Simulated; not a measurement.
# λ, α²F and ρ(T) of Os-Re-Re-Os stack of (100) layers, part 2 of 2

The plan: relax Os-Re-Re-Os stack of (100) layers, check its phonons, and, if the lattice is stable, compute its Eliashberg function and ρ(T).

DFT PBEsol, scalar-relativistic, plane waves, PAW; PAW set soft_1.

So far, coupling constant λ: step 7 (coupling and resistivity: q 3×3×1, k 9×9×1, scattering …) 0.460. Also resistivity at 300 K (μΩ cm): step 7 42.0.

### Step 8. Coupling and resistivity: scattering mesh 20×20×1

The next rung changes the scattering mesh, which samples the Fermi surface.

The input, input.yaml:

```yaml
crystal:
  lattice:
    - [2.7094951847, 0.0, 0.0]
    - [0.0, 2.7094951847, 0.0]
    - [0.0, 0.0, 35.466521122]
  atoms:
    - { symbol: Os, position: [0.0, 0.0, 0.1585807733] }
    - { symbol: Re, position: [0.5, 0.5, 0.2077463179] }
    - { symbol: Re, position: [0.0, 0.0, 0.2668776223] }
    - { symbol: Os, position: [0.5, 0.5, 0.3160431669] }
  periodic: [true, true, false]
kpoints:
  mp_grid: { grid: [9, 9, 1] }
hamiltonian:
  xc: pbesol
  pseudopotentials: { kind: paw, paw: { folder: soft_1 }, xc_functional: pbe }
scf:
  occupations: { method: methfessel_paxton, width: 0.2 }
output:
  eigenvalues: true
phonons:
  method: dfpt
  qmesh: [3, 3, 1]
  temperatures: { t_max: 1000, t_step: 50 }
  qpath:
    path: [[0.0, 0.0, 0.0], [0.0, 0.5, 0.0], [0.5, 0.5, 0.0], [0.0, 0.0, 0.0]]
    npoints: 10
  electrical_resistivity:
    mesh: [20, 20, 1]
    temperatures: [20.0, 50.0, 77.0, 100.0, 150.0, 200.0, 300.0, 400.0, 600.0, 800.0]
  superconductivity: { mesh: [20, 20, 1] }
```

The run is started by

```
dft run input.yaml --threads 4 --pin off --max-ram 12288MiB --backend cpu --events-out ev --progress --plain --runs-dir out
```

The job ended after 8.7 min (4 threads of Arm Neoverse V2, shared host; peak memory 3.8 GiB).

Numbers from this step:

- sheet resistance 300K: 116 Ω/square, mean in the plane
- resistivity at 300 K: 41.16 μΩ cm, mean of the axes, of the whole cell with its vacuum
- coupling constant λ: 0.4981
- density of states at the Fermi level: 1.712 states/eV a spin and cell
- log mean phonon energy ħω_log: 14.35 meV
- transport coupling constant λ_tr: 0.5399, 0.5399, 0 (xx, yy, zz)
- Drude plasma energy: 3.942, 3.942, 0 eV (xx, yy, zz), of the whole cell with its vacuum
- second-moment phonon energy ħω₂: 16.37 meV

Solved on the 3×3×1 mesh alone; all other wavevectors are interpolated. Phonon branches along the path, in cm⁻¹:

```tsv
point	branch 1	branch 2	branch 3	branch 4	branch 9	branch 10	branch 11	branch 12
Γ	0	0	0	58	154	154	174	210
halfway	57	63	64	98	166	182	192	196
X	101	101	101	101	178	178	224	224
halfway	94	94	108	108	188	188	212	212
M	112	112	121	121	188	188	194	194
halfway	65	89	97	101	167	168	197	202
Γ	0	0	0	58	154	154	174	210
```

The Eliashberg function α²F has structure finer than the step of the table below, so its rows give means over 0.5 meV, whole bins alone (the curve runs from 0.105 to 26.8 meV). Peaks (meV: height): α²F 11.67: 0.537, 12.72: 0.434, 13.98: 0.334, 15.88: 0.559, 22.18: 0.338, 24.50: 0.397, 25.55: 0.362; α²F tr 11.67: 0.579, 13.98: 0.393, 15.88: 0.811, 21.34: 0.347, 22.18: 0.404, 22.82: 0.340, 25.55: 0.466.

Table of Eliashberg function α²F by phonon energy; means over each step:

```tsv
phonon energy (meV)	α²F	α²F tr
0.5	2.0e-4	1.3e-4
1.0	6.9e-4	2.9e-4
1.5	0.00130	5.3e-4
2.0	0.00225	9.0e-4
2.5	0.00320	0.00134
3.0	0.00411	0.00194
3.5	0.00569	0.00283
4.0	0.00782	0.00371
4.5	0.00878	0.00427
5.0	0.00988	0.00490
5.5	0.0108	0.00552
6.0	0.0123	0.00667
6.5	0.0170	0.00928
7.0	0.0274	0.0143
7.5	0.0348	0.0195
8.0	0.0382	0.0282
8.5	0.0484	0.0446
9.0	0.0614	0.0676
9.5	0.0753	0.0929
10.0	0.101	0.135
10.5	0.146	0.204
11.0	0.216	0.300
11.5	0.402	0.465
12.0	0.370	0.374
12.5	0.252	0.203
13.0	0.237	0.203
13.5	0.170	0.197
14.0	0.267	0.320
14.5	0.224	0.297
15.0	0.165	0.235
15.5	0.256	0.372
16.0	0.433	0.588
16.5	0.211	0.248
17.0	0.154	0.181
17.5	0.151	0.179
18.0	0.146	0.174
18.5	0.230	0.208
19.0	0.256	0.231
19.5	0.236	0.229
20.0	0.160	0.140
20.5	0.196	0.179
21.0	0.229	0.263
21.5	0.244	0.301
22.0	0.270	0.324
22.5	0.249	0.284
23.0	0.184	0.197
23.5	0.0392	0.0372
24.0	0.0722	0.0626
24.5	0.312	0.176
25.0	0.327	0.271
25.5	0.289	0.358
26.0	0.0974	0.119
26.5	0.0401	0.0425
```

Of the whole cell with its vacuum, so only the sheet resistance is a property of the layer; the means are those of the plane. Resistivity, by row:

```tsv
T (K)	ρ_xx (μΩ cm)	ρ_yy	ρ_zz	ρ by Ziman's lowest order, mean	ρ by relaxation times, mean	within 2 % of the coarser mesh
20	0.0589	0.0589	-	0.1201	0.09368	no
50	2.206	2.206	-	2.871	2.255	no
77	6.286	6.286	-	7.071	6.108	no
100	10.1	10.1	-	10.86	9.721	no
150	18.2	18.2	-	19.01	17.44	no
200	25.98	25.98	-	26.98	24.88	no
300	41.16	41.16	-	42.79	39.37	no
400	56.13	56.13	-	58.57	53.66	no
600	85.87	85.87	-	90.13	82	no
800	115.8	115.8	-	122	110.6	no
```

The cell's resistivity over its height. Sheet resistance, along x against temperature:

```tsv
temperature (K)	sheet resistance, along x (Ω/square)
20	0.166
50	6.22
77	17.7
100	28.5
150	51.3
200	73.2
300	116
400	158
600	242
800	326
```

Some points of the scattering mesh along the symmetry lines, up to three branches each (those of largest λ), at most 39 rows; the frequencies are those of the scattering step, which can differ from the solved and plainly interpolated ones; single rows converge slowly. Mode couplings:

```tsv
q1	q2	q3	branch	ħω (meV)	λ_q	half width (meV)
0	0.3	0	1	8.75	0.0648	0.0267
0	0.3	0	3	9.58	0.0662	0.0327
0	0.3	0	9	20.48	0.0773	0.174
0.1	0.5	0	1	12.26	0.046	0.0372
0.1	0.5	0	2	12.26	0.046	0.0372
0.1	0.5	0	5	15.02	0.0416	0.0505
0.4	0.5	0	3	13.81	0.0795	0.0815
0.4	0.5	0	4	13.81	0.0795	0.0815
0.4	0.5	0	5	16.88	0.0716	0.11
0.3	0.3	0	1	10.71	0.0581	0.0359
0.3	0.3	0	2	12.14	0.128	0.101
0.3	0.3	0	5	15.88	0.0616	0.0835
```

The Eliashberg function α²F has structure finer than the step of the table below, so its rows give means over 1 meV, whole bins alone (the curve runs from 0.105 to 26.8 meV). Peaks (meV: height): α²F 11.7: 0.537, 12.7: 0.434, 14.0: 0.334, 15.9: 0.559, 22.2: 0.338, 24.5: 0.397, 25.6: 0.362; Os 11.7: 0.282, 12.7: 0.279, 14.0: 0.249, 15.9: 0.259, 18.6: 0.163, 22.2: 0.143, 24.9: 0.151; Re 11.7: 0.255, 15.9: 0.301, 21.3: 0.183, 22.2: 0.196, 22.8: 0.231, 24.5: 0.251, 25.6: 0.245.

Table of Eliashberg function α²F by phonon energy; means over each step:

```tsv
phonon energy (meV)	α²F	Os	Re
1	7.1e-4	3.3e-4	3.3e-4
2	0.00224	0.00114	0.00110
3	0.00418	0.00211	0.00205
4	0.00760	0.00387	0.00374
5	0.00985	0.00503	0.00483
6	0.0126	0.00642	0.00615
7	0.0272	0.0141	0.0131
8	0.0392	0.0205	0.0188
9	0.0613	0.0327	0.0287
10	0.103	0.0573	0.0452
11	0.232	0.143	0.0886
12	0.353	0.195	0.159
13	0.239	0.151	0.0882
14	0.236	0.173	0.0630
15	0.180	0.100	0.0800
16	0.359	0.162	0.196
17	0.158	0.0687	0.0893
18	0.159	0.0732	0.0861
19	0.259	0.138	0.122
20	0.175	0.108	0.0675
21	0.236	0.0985	0.137
22	0.256	0.103	0.153
23	0.166	0.0514	0.114
24	0.108	0.0354	0.0729
25	0.328	0.124	0.204
26	0.130	0.0426	0.0876
```

λ by element:

```tsv
share in the modes' patterns	λ
Os	0.2585
Re	0.2396
```

λ by pair of elements:

```tsv
motions of the sites of	λ
Os-Os	0.5699
Os-Re	-0.7368
Re-Re	0.665
```

Largest shares of lambda; single rows converge slowly. Strongest modes:

```tsv
q1	q2	q3	star	branch	ħω (meV)	λ_q	half width (meV)
0.35	0.45	0	8	1	12.22	0.1777	0.1427
0.35	0.4	0	8	1	11.97	0.1682	0.1296
0.3	0.4	0	8	2	11.58	0.1643	0.1184
0.3	0.45	0	8	1	11.62	0.14	0.1016
0.05	0.05	0	4	6	12.71	0.2526	0.2194
0.05	0.15	0	8	4	9.962	0.1192	0.06361
0.25	0.45	0	8	2	11.52	0.1168	0.08341
0.05	0.05	0	4	3	4.31	0.2284	0.02282
```

300 K. The cumulative share of the conductivity, along x by mean free path:

```tsv
mean free path (nm)	cumulative share of the conductivity, along x
1.41	0.00289
1.58	0.00502
1.78	0.00717
2.00	0.0125
2.24	0.0173
2.51	0.0272
2.82	0.0449
3.16	0.0965
3.55	0.156
3.98	0.270
4.47	0.435
5.01	0.570
5.62	0.678
6.31	0.731
7.08	0.822
7.94	0.915
8.91	0.986
```

Resistivity by mesh:

```tsv
mesh	T (K)	mean rho (μΩ cm)
20x20x1	20	0.0589
20x20x1	300	41.16
20x20x1	800	115.8
10x10x1	20	0.07141
10x10x1	300	49
10x10x1	800	134.5
5x5x1	20	0.06035
5x5x1	300	43.03
5x5x1	800	119
```

Rigid bands, phonons held. Density of states per spin and coupling constant against shift of the Fermi level:

```tsv
shift of the Fermi level (eV)	N (states/eV a spin)	λ
-0.080	2.18	0.641
-0.075	2.08	0.617
-0.070	1.98	0.593
-0.065	1.92	0.582
-0.060	1.97	0.591
-0.055	1.94	0.585
-0.050	1.92	0.581
-0.045	1.90	0.577
-0.040	1.88	0.569
-0.035	1.85	0.559
-0.030	1.83	0.552
-0.025	1.73	0.535
-0.020	1.73	0.531
-0.015	1.73	0.528
-0.010	1.73	0.527
-0.005	1.75	0.527
0.000	1.71	0.498
0.005	1.71	0.495
0.010	1.70	0.492
0.015	1.70	0.490
0.020	1.70	0.489
0.025	1.69	0.486
0.030	1.66	0.477
0.035	1.76	0.508
0.040	1.76	0.507
0.045	1.76	0.505
0.050	1.76	0.506
0.055	1.80	0.518
0.060	1.78	0.507
0.065	1.74	0.494
0.070	1.69	0.482
0.075	1.96	0.655
0.080	1.49	0.446
```

The share of the Fermi-level states by lambda of a state:

```tsv
lambda of a state	share of the Fermi-level states
0.347	0.0142
0.372	0.014
0.397	0.0208
0.422	0.0452
0.447	0.282
0.472	0.251
0.497	0.135
0.522	0.0513
0.547	0.0392
0.572	0.0139
0.597	0.0534
0.622	0.0165
0.647	0.014
0.671	4.0e-4
0.696	0.0011
0.721	0
0.746	0
0.771	3.0e-4
0.796	0.0078
0.821	0.0142
0.846	0.0057
0.871	0
0.896	0
0.921	0.0204
```

The modes has structure finer than the step of the table below, so its rows give means over 10 cm⁻¹, whole bins alone (the curve runs from -10 to 242 cm⁻¹). Peaks (cm⁻¹: height): Os 108.7: 0.0803, 124.6: 0.0867, 154.6: 0.0409, 184.7: 0.0448, 202.1: 0.0241; Re 94.5: 0.0442, 124.6: 0.0497, 151.5: 0.0530, 184.7: 0.0738, 210.0: 0.0541.

Phonopy on the run's constants, 21x21x1 mesh, Gaussian sigma 2.0 cm⁻¹. The modes by wavenumber; means over each step; values in 1/cm⁻¹/cell:

```tsv
wavenumber (cm⁻¹)	Os	Re
0	8.4e-4	8.1e-4
10	0.00158	0.00145
20	0.00202	0.00178
30	0.00431	0.00375
40	0.00498	0.00417
50	0.00719	0.00582
60	0.0146	0.0121
70	0.0183	0.0136
80	0.0294	0.0195
90	0.0583	0.0381
100	0.0761	0.0359
110	0.0659	0.0170
120	0.0598	0.0292
130	0.0532	0.0393
140	0.0248	0.0350
150	0.0350	0.0490
160	0.0274	0.0411
170	0.0164	0.0346
180	0.0327	0.0536
190	0.0219	0.0461
200	0.0218	0.0446
210	0.0165	0.0454
220	0.00660	0.0257
230	5.6e-4	0.00235
```

Harmonic. Thermo, by row:

```tsv
T (K)	F_vib (meV/atom)	S (J/mol-atom/K)	C_V (J/mol-atom/K)
0	25.4	0	0
50	24.72	4.324	8.982
100	20.01	13.83	18.05
150	10.67	21.89	21.42
200	-2.38	28.27	22.85
250	-18.42	33.45	23.56
300	-36.91	37.79	23.97
350	-57.48	41.5	24.22
400	-79.85	44.75	24.38
450	-103.8	47.63	24.5
500	-129.2	50.21	24.58
550	-155.8	52.56	24.64
600	-183.6	54.7	24.69
650	-212.5	56.68	24.72
700	-242.3	58.52	24.75
750	-273.1	60.22	24.77
800	-304.7	61.82	24.79
850	-337.1	63.33	24.81
900	-370.3	64.75	24.82
950	-404.2	66.09	24.83
1000	-438.8	67.36	24.84
```

By its own test the run is not converged in the mesh. λ = 0.498 and 116 Ω per square at 300 K, against 0.460 and 118 in the run with q 3×3×1, k 9×9×1, scattering 12×12×1 (+8.4 % and -2.1 %). The run's own test puts 19 % between its two finest meshes on the component of the resistivity at 300 K that moves most, more than that change. By the run's own test λ moves by 9 % between its two finest scattering meshes. A coarser mesh gave an imaginary mode at a wavevector that this mesh lacks.

### Step 9. Resistivity: q 3×3×1, k 12×12×1, scattering 16×16×1

The next rung changes the k mesh of the density and its response; the scattering mesh, which samples the Fermi surface.

Changes to input.yaml since step 8:

```diff
@@ -12,3 +12,3 @@
 kpoints:
-  mp_grid: { grid: [9, 9, 1] }
+  mp_grid: { grid: [12, 12, 1] }
 hamiltonian:
@@ -28,4 +28,4 @@
   electrical_resistivity:
-    mesh: [20, 20, 1]
+    mesh: [16, 16, 1]
     temperatures: [20.0, 50.0, 77.0, 100.0, 150.0, 200.0, 300.0, 400.0, 600.0, 800.0]
-  superconductivity: { mesh: [20, 20, 1] }
+  superconductivity: { mesh: [16, 16, 1] }
```

It took 12 min on 4 threads; peak memory 3.7 GiB.

The run ended with an error.

The program's message: “electrical resistivity: the phonon self-energy gives or leaves a mode of imaginary frequency on the scattering mesh, on its own coarse k mesh or nearer the zone's centre than that mesh's first points: …”

The self-energy step leaves a mode imaginary somewhere between the solved wavevectors, and the run stops; that can be an artefact of the interpolation at long waves.

### Step 10. Electron–phonon run: phonons by Fourier interpolation alone

The run is repeated with Fourier-interpolated phonons, which need no self-energy step.

Changes to input.yaml since step 9:

```diff
@@ -31 +31,2 @@
   superconductivity: { mesh: [16, 16, 1] }
+  electron_occupations: "off"
```

Elapsed: 11 min, on 4 threads; peak memory 3 GiB.

The run ended with an error.

The program's message: “electrical resistivity: the mode of lowest frequency at the wavevector [0.0625, 0.0625, 0.0000] is imaginary, -7.24 cm⁻¹ (written negative): every mode at the wavevectors of the force constants' own s …”

The run stops because a mode is imaginary on the scattering mesh, where no scattering rate is defined; denser k meshes, other smearings and, between solved wavevectors, finer q meshes show whether the instability is real.

### Step 11. What came out

```json
{
  "run": "PBEsol, q 3×3×1, k 9×9×1, scattering 20×20×1 (scattering mesh 20×20×1)",
  "coupling constant λ": "0.498",
  "log mean phonon energy ħω_log": "14.3 meV",
  "states at the Fermi level": "1.71 states/eV/spin/cell",
  "sheet resistance at 300 K": "116 Ω per square",
  "change between its two finest scattering meshes": "λ 9 %, resistivity at 300 K 19 %",
  "time of that run": "8.7 min"
}
```

What this shows: On the last rung that gave a resistivity at the base settings (q 3×3×1, k 9×9×1, scattering 20×20×1), Os-Re-Re-Os stack of (100) layers has λ = 0.50 and a phonon-limited sheet resistance of 116 Ω per square at 300 K. The coupling constant from the curve is λ = 0.50; modes below 14.8 meV give half. The coupling is moderate (λ = 0.50), so phonons raise the electrons' mass at the Fermi surface by about 50 %. A finer rung stopped at an imaginary mode of its scattering step, so the stability of the lattice, and with it these numbers, is not settled. The coarsest meshes gave an imaginary mode at a wavevector that the finer q mesh does not hold, so the instability is unseen there and not shown to be gone. Values of ρ(T) under 50 K rest on the softest modes, mostly interpolated ones, and are the least sure of the table. The high-temperature form ρ = 2π k_B T λ_tr/(ħ ε₀ ω_p²) gives 42.0 μΩ cm along x at 300 K, against 41.2 from the Boltzmann equation. By their share in the modes' patterns, Os atoms take 52 % of λ. The three lowest branches give 38 % of λ. By the run's own test, which takes the component that moves most, the resistivity at 300 K moves by 19 % between its two finest scattering meshes, so it is not converged. Only scattering by harmonic phonons counts; impurities, grain boundaries and thermal expansion are left out. The resistivity belongs to the whole cell, vacuum included; the sheet resistance is the quantity that does not depend on the vacuum. Spin–orbit coupling, left out here, matters for Os and Re. The PAW files were made for PBE; under other functionals the run regenerates their frozen core. The c of the given cell is the typed one; the program laid its own vacuum and ran the layer in a cell 35.5 Å high. The structure was built by hand as an ordered model, and its stability against other phases was not tested.

[Logs are printed without paths, hosts, clocks, repeated set-up lines and the standing remarks that a program may print on its own settings, such as how far it seeks lower states.]

[Hosts, paths, dates, database ids (printed as entryN), source tags and the programs' standing remarks are cut or masked in the printed files.]
